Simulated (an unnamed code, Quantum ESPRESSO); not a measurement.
# From contact to tunnelling: vacuum gaps between two Cu(111) faces, part 2 of 4

Wanted: T at the Fermi level along a series, and its decay constant, for vacuum gaps between two Cu(111) faces.

Quantum ESPRESSO 7.5; plane-wave DFT, PBE, PseudoDojo norm-conserving pseudopotentials; cross-check by the unnamed code with PAW datasets.

So far. Step 2 (Ground state, 4.5 Å): The run needed 14 iterations to bring the estimated error under 1e-07 Ry; the largest force on any atom, held or free, is 0.12 eV/Å.

In doubt: a PseudoDojo file used here is known to give poor structures and forces, which bears on pressures, cells, forces and phonons.

### 3. Transmission with pwcond.x, 4.5 Å

Level of this step: transmission by pwcond, lead and junction from one cell; plane-wave DFT, PBE, PseudoDojo norm-conserving pseudopotentials (Quantum ESPRESSO).

prefixt takes both regions from one run: the lead from 0 to bdl, the scattering region from bdl to bds (units of alat). ikind = 1 puts the same lead on both sides. The program's T_tot counts both spins in a run without spin; the tables below give T per spin.

Contents of j0.cond.in:

```
&inputcond
  outdir = './out'
  prefixt = 'j0.scf'
  tran_file = 'j0.cond.dat'
  bdl = 2.4494897430
  bds = 10.7298033333
  ikind = 1
  ewind = 4.0
  epsproj = 1e-05
  nz1 = 7
  energy0 = 0.4
  denergy = -0.4
/
10
  0.00000000 0.00000000 0.01562500
  0.00000000 0.12500000 0.09375000
  0.00000000 0.25000000 0.09375000
  0.00000000 0.37500000 0.09375000
  0.00000000 0.50000000 0.04687500
  0.12500000 0.25000000 0.09375000
  0.12500000 0.37500000 0.18750000
  0.12500000 0.50000000 0.18750000
  0.25000000 0.50000000 0.09375000
  0.25000000 0.62500000 0.09375000
3
```

Launch:

```bash
> OMP_NUM_THREADS=1 mpirun -n 4 pwcond.x -in j0.cond.in > j0.cond.out
```

What it wrote:

```text
[banner, memory and clock lines left out]
Program PWCOND v.7.5 starts

          URL

     ./out/j0.scf.save/

     IMPORTANT: XC functional enforced from input :
     Exchange-correlation= PBE
                           (   1   4   3   4   0   0   0)
     Any further DFT definition will be discarded
     Please, verify this is what you really want

     Reading collected, re-writing distributed wavefunctions

===== INPUT FILE containing all the regions =====

     GEOMETRY:

     lattice parameter (alat)  =       4.8639  a.u.
     the volume                =    1069.2473 (a.u.)^3
     the cross section         =      20.4881 (a.u.)^2
     l of the unit cell        =      10.7298 (alat)
     number of atoms/cell      =           12
     number of atomic types    =            1

     crystal axes: (cart. coord. in units of alat)
               a(1) = (  1.0000  0.0000  0.0000 )
               a(2) = (  0.5000  0.8660  0.0000 )
               a(3) = (  0.0000  0.0000 10.7298 )

   Cartesian axes

     site n.     atom                  positions (alat units)
          1        Cu     tau(  1)=(  0.0000  0.0000 10.7298  )
          2        Cu     tau(  2)=(  0.5000  0.2887  0.8165  )
          3        Cu     tau(  3)=(  1.0000  0.5774  1.6330  )
          4        Cu     tau(  4)=(  0.0000  0.0000  2.4495  )
          5        Cu     tau(  5)=(  0.5000  0.2887  3.2660  )
          6        Cu     tau(  6)=(  1.0000  0.5774  4.0825  )
          7        Cu     tau(  7)=(  0.0000  0.0000  5.8308  )
          8        Cu     tau(  8)=(  0.5000  0.2887  6.6473  )
          9        Cu     tau(  9)=(  1.0000  0.5774  7.4638  )
         10        Cu     tau( 10)=(  0.0000  0.0000  8.2803  )
         11        Cu     tau( 11)=(  0.5000  0.2887  9.0968  )
         12        Cu     tau( 12)=(  1.0000  0.5774  9.9133  )

     nr1s                      =           30
     nr2s                      =           30
     nr3s                      =          320
     nr1sx                     =           30
     nr2sx                     =           30
     nr3sx                     =          320
     nr1                       =           30
     nr2                       =           30
     nr3                       =          320
     nr1x                      =           30
     nr2x                      =           30
     nr3x                      =          320

 _______________________________
  Radii of nonlocal spheres:

     type       ibeta     ang. mom.          radius (alat units)
       Cu         1         0                    0.2405
       Cu         2         0                    0.2591
       Cu         3         1                    0.2940
       Cu         4         1                    0.3002
       Cu         5         2                    0.3598
       Cu         6         2                    0.3639
----- General information -----

--- T calc. with identical leads (ikind=1) ---

     nrx                       =           30
     nry                       =           30
     nz1                       =            7

     energy0               =         4.0E-01
     denergy               =        -4.0E-01
     nenergy               =          3
     ecut2d                =         8.4E+01
     ewind                 =         4.0E+00
     epsproj               =         1.0E-05

     number of k_|| points=   10
                       cryst. coord.
        k(    1) = (   0.0000000   0.0000000), wk =   0.0156250
        k(    2) = (   0.0000000   0.1250000), wk =   0.0937500
        k(    3) = (   0.0000000   0.2500000), wk =   0.0937500
        k(    4) = (   0.0000000   0.3750000), wk =   0.0937500
        k(    5) = (   0.0000000   0.5000000), wk =   0.0468750
        k(    6) = (   0.1250000   0.2500000), wk =   0.0937500
        k(    7) = (   0.1250000   0.3750000), wk =   0.1875000
        k(    8) = (   0.1250000   0.5000000), wk =   0.1875000
        k(    9) = (   0.2500000   0.5000000), wk =   0.0937500
        k(   10) = (   0.2500000   0.6250000), wk =   0.0937500
----- Information about left/right lead -----

     nocros                   =           18
     noins                    =           36
     norb                     =           72
     norbf                    =          180
     nrz                      =           73

      iorb      type   ibeta   ang. mom.   m       position (alat)
        1        1       1        0        1   taunew(   1)=(  0.0000  0.0000  0.0000)
        2        1       2        0        1   taunew(   2)=(  0.0000  0.0000  0.0000)
        3        1       3        1        1   taunew(   3)=(  0.0000  0.0000  0.0000)
        4        1       3        1        2   taunew(   4)=(  0.0000  0.0000  0.0000)
        5        1       3        1        3   taunew(   5)=(  0.0000  0.0000  0.0000)
        6        1       4        1        1   taunew(   6)=(  0.0000  0.0000  0.0000)
        7        1       4        1        2   taunew(   7)=(  0.0000  0.0000  0.0000)
        8        1       4        1        3   taunew(   8)=(  0.0000  0.0000  0.0000)
        9        1       5        2        1   taunew(   9)=(  0.0000  0.0000  0.0000)
       10        1       5        2        2   taunew(  10)=(  0.0000  0.0000  0.0000)
       11        1       5        2        3   taunew(  11)=(  0.0000  0.0000  0.0000)
       12        1       5        2        4   taunew(  12)=(  0.0000  0.0000  0.0000)
       13        1       5        2        5   taunew(  13)=(  0.0000  0.0000  0.0000)
       14        1       6        2        1   taunew(  14)=(  0.0000  0.0000  0.0000)
       15        1       6        2        2   taunew(  15)=(  0.0000  0.0000  0.0000)
       16        1       6        2        3   taunew(  16)=(  0.0000  0.0000  0.0000)
       17        1       6        2        4   taunew(  17)=(  0.0000  0.0000  0.0000)
       18        1       6        2        5   taunew(  18)=(  0.0000  0.0000  0.0000)
       19        1       1        0        1   taunew(  19)=(  0.5000  0.2887  0.8165)
       20        1       2        0        1   taunew(  20)=(  0.5000  0.2887  0.8165)
       21        1       3        1        1   taunew(  21)=(  0.5000  0.2887  0.8165)
       22        1       3        1        2   taunew(  22)=(  0.5000  0.2887  0.8165)
       23        1       3        1        3   taunew(  23)=(  0.5000  0.2887  0.8165)
       24        1       4        1        1   taunew(  24)=(  0.5000  0.2887  0.8165)
       25        1       4        1        2   taunew(  25)=(  0.5000  0.2887  0.8165)
       26        1       4        1        3   taunew(  26)=(  0.5000  0.2887  0.8165)
       27        1       5        2        1   taunew(  27)=(  0.5000  0.2887  0.8165)
[...]
116        1       4        1        3   taunew( 116)=(  0.0000  0.0000  5.8308)
      117        1       5        2        1   taunew( 117)=(  0.0000  0.0000  5.8308)
      118        1       5        2        2   taunew( 118)=(  0.0000  0.0000  5.8308)
      119        1       5        2        3   taunew( 119)=(  0.0000  0.0000  5.8308)
      120        1       5        2        4   taunew( 120)=(  0.0000  0.0000  5.8308)
      121        1       5        2        5   taunew( 121)=(  0.0000  0.0000  5.8308)
      122        1       6        2        1   taunew( 122)=(  0.0000  0.0000  5.8308)
      123        1       6        2        2   taunew( 123)=(  0.0000  0.0000  5.8308)
      124        1       6        2        3   taunew( 124)=(  0.0000  0.0000  5.8308)
      125        1       6        2        4   taunew( 125)=(  0.0000  0.0000  5.8308)
      126        1       6        2        5   taunew( 126)=(  0.0000  0.0000  5.8308)
      127        1       1        0        1   taunew( 127)=(  0.5000  0.2887  6.6473)
      128        1       2        0        1   taunew( 128)=(  0.5000  0.2887  6.6473)
      129        1       3        1        1   taunew( 129)=(  0.5000  0.2887  6.6473)
      130        1       3        1        2   taunew( 130)=(  0.5000  0.2887  6.6473)
      131        1       3        1        3   taunew( 131)=(  0.5000  0.2887  6.6473)
      132        1       4        1        1   taunew( 132)=(  0.5000  0.2887  6.6473)
      133        1       4        1        2   taunew( 133)=(  0.5000  0.2887  6.6473)
      134        1       4        1        3   taunew( 134)=(  0.5000  0.2887  6.6473)
      135        1       5        2        1   taunew( 135)=(  0.5000  0.2887  6.6473)
      136        1       5        2        2   taunew( 136)=(  0.5000  0.2887  6.6473)
      137        1       5        2        3   taunew( 137)=(  0.5000  0.2887  6.6473)
      138        1       5        2        4   taunew( 138)=(  0.5000  0.2887  6.6473)
      139        1       5        2        5   taunew( 139)=(  0.5000  0.2887  6.6473)
      140        1       6        2        1   taunew( 140)=(  0.5000  0.2887  6.6473)
      141        1       6        2        2   taunew( 141)=(  0.5000  0.2887  6.6473)
      142        1       6        2        3   taunew( 142)=(  0.5000  0.2887  6.6473)
      143        1       6        2        4   taunew( 143)=(  0.5000  0.2887  6.6473)
      144        1       6        2        5   taunew( 144)=(  0.5000  0.2887  6.6473)
      145        1       1        0        1   taunew( 145)=(  1.0000  0.5774  7.4638)
      146        1       2        0        1   taunew( 146)=(  1.0000  0.5774  7.4638)
      147        1       3        1        1   taunew( 147)=(  1.0000  0.5774  7.4638)
      148        1       3        1        2   taunew( 148)=(  1.0000  0.5774  7.4638)
      149        1       3        1        3   taunew( 149)=(  1.0000  0.5774  7.4638)
      150        1       4        1        1   taunew( 150)=(  1.0000  0.5774  7.4638)
      151        1       4        1        2   taunew( 151)=(  1.0000  0.5774  7.4638)
      152        1       4        1        3   taunew( 152)=(  1.0000  0.5774  7.4638)
      153        1       5        2        1   taunew( 153)=(  1.0000  0.5774  7.4638)
      154        1       5        2        2   taunew( 154)=(  1.0000  0.5774  7.4638)
      155        1       5        2        3   taunew( 155)=(  1.0000  0.5774  7.4638)
      156        1       5        2        4   taunew( 156)=(  1.0000  0.5774  7.4638)
      157        1       5        2        5   taunew( 157)=(  1.0000  0.5774  7.4638)
      158        1       6        2        1   taunew( 158)=(  1.0000  0.5774  7.4638)
      159        1       6        2        2   taunew( 159)=(  1.0000  0.5774  7.4638)
      160        1       6        2        3   taunew( 160)=(  1.0000  0.5774  7.4638)
      161        1       6        2        4   taunew( 161)=(  1.0000  0.5774  7.4638)
      162        1       6        2        5   taunew( 162)=(  1.0000  0.5774  7.4638)
      163        1       1        0        1   taunew( 163)=(  0.0000  0.0000  8.2803)
      164        1       2        0        1   taunew( 164)=(  0.0000  0.0000  8.2803)
      165        1       3        1        1   taunew( 165)=(  0.0000  0.0000  8.2803)
      166        1       3        1        2   taunew( 166)=(  0.0000  0.0000  8.2803)
      167        1       3        1        3   taunew( 167)=(  0.0000  0.0000  8.2803)
      168        1       4        1        1   taunew( 168)=(  0.0000  0.0000  8.2803)
      169        1       4        1        2   taunew( 169)=(  0.0000  0.0000  8.2803)
      170        1       4        1        3   taunew( 170)=(  0.0000  0.0000  8.2803)
      171        1       5        2        1   taunew( 171)=(  0.0000  0.0000  8.2803)
      172        1       5        2        2   taunew( 172)=(  0.0000  0.0000  8.2803)
      173        1       5        2        3   taunew( 173)=(  0.0000  0.0000  8.2803)
      174        1       5        2        4   taunew( 174)=(  0.0000  0.0000  8.2803)
      175        1       5        2        5   taunew( 175)=(  0.0000  0.0000  8.2803)
      176        1       6        2        1   taunew( 176)=(  0.0000  0.0000  8.2803)
      177        1       6        2        2   taunew( 177)=(  0.0000  0.0000  8.2803)
      178        1       6        2        3   taunew( 178)=(  0.0000  0.0000  8.2803)
      179        1       6        2        4   taunew( 179)=(  0.0000  0.0000  8.2803)
      180        1       6        2        5   taunew( 180)=(  0.0000  0.0000  8.2803)
 ngper, shell number =          139          17
 ngper, n2d =          139          71
---  E-Ef =    0.4000000  k =    0.0000000   0.0000000
---  ie =          1  ik =          1
 Nchannels of the left tip =            0
 Right moving states:
   k1(2pi/a)   k2(2pi/a)   E-Ef (eV)
 Left moving states:
   k1(2pi/a)   k2(2pi/a)   E-Ef (eV)

 to transmit
          E-Ef(ev), T =    0.4000000   0.0000000
---  E-Ef =    0.0000000  k =    0.0000000   0.0000000
---  ie =          2  ik =          1
 Nchannels of the left tip =            0
 Right moving states:
   k1(2pi/a)   k2(2pi/a)   E-Ef (eV)
 Left moving states:
   k1(2pi/a)   k2(2pi/a)   E-Ef (eV)

 to transmit
          E-Ef(ev), T =    0.0000000   0.0000000
---  E-Ef =   -0.4000000  k =    0.0000000   0.0000000
---  ie =          3  ik =          1
 Nchannels of the left tip =            0
 Right moving states:
   k1(2pi/a)   k2(2pi/a)   E-Ef (eV)
 Left moving states:
   k1(2pi/a)   k2(2pi/a)   E-Ef (eV)

 to transmit
          E-Ef(ev), T =   -0.4000000   0.0000000
 ngper, shell number =          137          71
 ngper, n2d =          137          78
[... further energies and points left out ...]
---  E-Ef =    0.4000000  k =    0.2500000   0.6250000
---  ie =          1  ik =         10
 Nchannels of the left tip =            0
 Right moving states:
   k1(2pi/a)   k2(2pi/a)   E-Ef (eV)
 Left moving states:
   k1(2pi/a)   k2(2pi/a)   E-Ef (eV)

 to transmit
          E-Ef(ev), T =    0.4000000   0.0000000
---  E-Ef =    0.0000000  k =    0.2500000   0.6250000
---  ie =          2  ik =         10
 Nchannels of the left tip =            0
 Right moving states:
   k1(2pi/a)   k2(2pi/a)   E-Ef (eV)
 Left moving states:
   k1(2pi/a)   k2(2pi/a)   E-Ef (eV)

 to transmit
          E-Ef(ev), T =    0.0000000   0.0000000
---  E-Ef =   -0.4000000  k =    0.2500000   0.6250000
---  ie =          3  ik =         10
 Nchannels of the left tip =            0
 Right moving states:
   k1(2pi/a)   k2(2pi/a)   E-Ef (eV)
 Left moving states:
   k1(2pi/a)   k2(2pi/a)   E-Ef (eV)

 to transmit
          E-Ef(ev), T =   -0.4000000   0.0000000
   T_tot     0.40000      0.24809E+00
   T_tot     0.00000      0.17158E+00
   T_tot    -0.40000      0.12306E+00

Note: The following floating-point exceptions are signalling: IEEE_UNDERFLOW_FLAG
Note: The following floating-point exceptions are signalling: IEEE_UNDERFLOW_FLAG
Note: The following floating-point exceptions are signalling: IEEE_UNDERFLOW_FLAG
Note: The following floating-point exceptions are signalling: IEEE_UNDERFLOW_FLAG
```

Read from the output:

* lead channels at the Fermi level, one spin: 0.8906
* transmission at the Fermi level, one spin: 0.08579
* conductance: 0.08579 G₀

Per spin; mean over the k mesh across the current. The open channels, zone mean by energy, zero at the Fermi level:

```csv
energy (eV),"open channels, zone mean"
-0.400,0.797
0.000,0.891
0.400,0.703
```

Per spin; mean over the k mesh across the current. The transmission, zone mean by energy, zero at the Fermi level:

```csv
energy (eV),"transmission, zone mean"
-0.400,0.0615
0.000,0.0858
0.400,0.124
```

At 0.000 eV; k in fractions of b1, b2. Transmission by k point:

```csv
k1,k2,weight,t,channels
0,0,0.01562,0,0
0,0.125,0.09375,0.4969,1
0,0.25,0.09375,0.1125,1
0,0.375,0.09375,0.03444,1
0,0.5,0.04688,0.004866,1
0.125,0.25,0.09375,0.1565,1
0.125,0.375,0.1875,0.05322,1
0.125,0.5,0.1875,0.002176,1
0.25,0.5,0.09375,0.00145,1
0.25,0.625,0.09375,0,0
```

(Part 2 of 4 ends here.)

[Logs are printed without paths, hosts, clocks, repeated set-up lines and the standing remarks that a program may print on its own settings, such as how far it seeks lower states.]

[Hosts, paths, dates, database ids (printed as entryN), source tags and the programs' standing remarks are cut or masked in the printed files.]

[Maps of the electrostatic potential energy from the unnamed code leave out the sawtooth potential of an applied field or a dipole correction, so their vacuum need not be flat; planar profiles and work functions include it.]
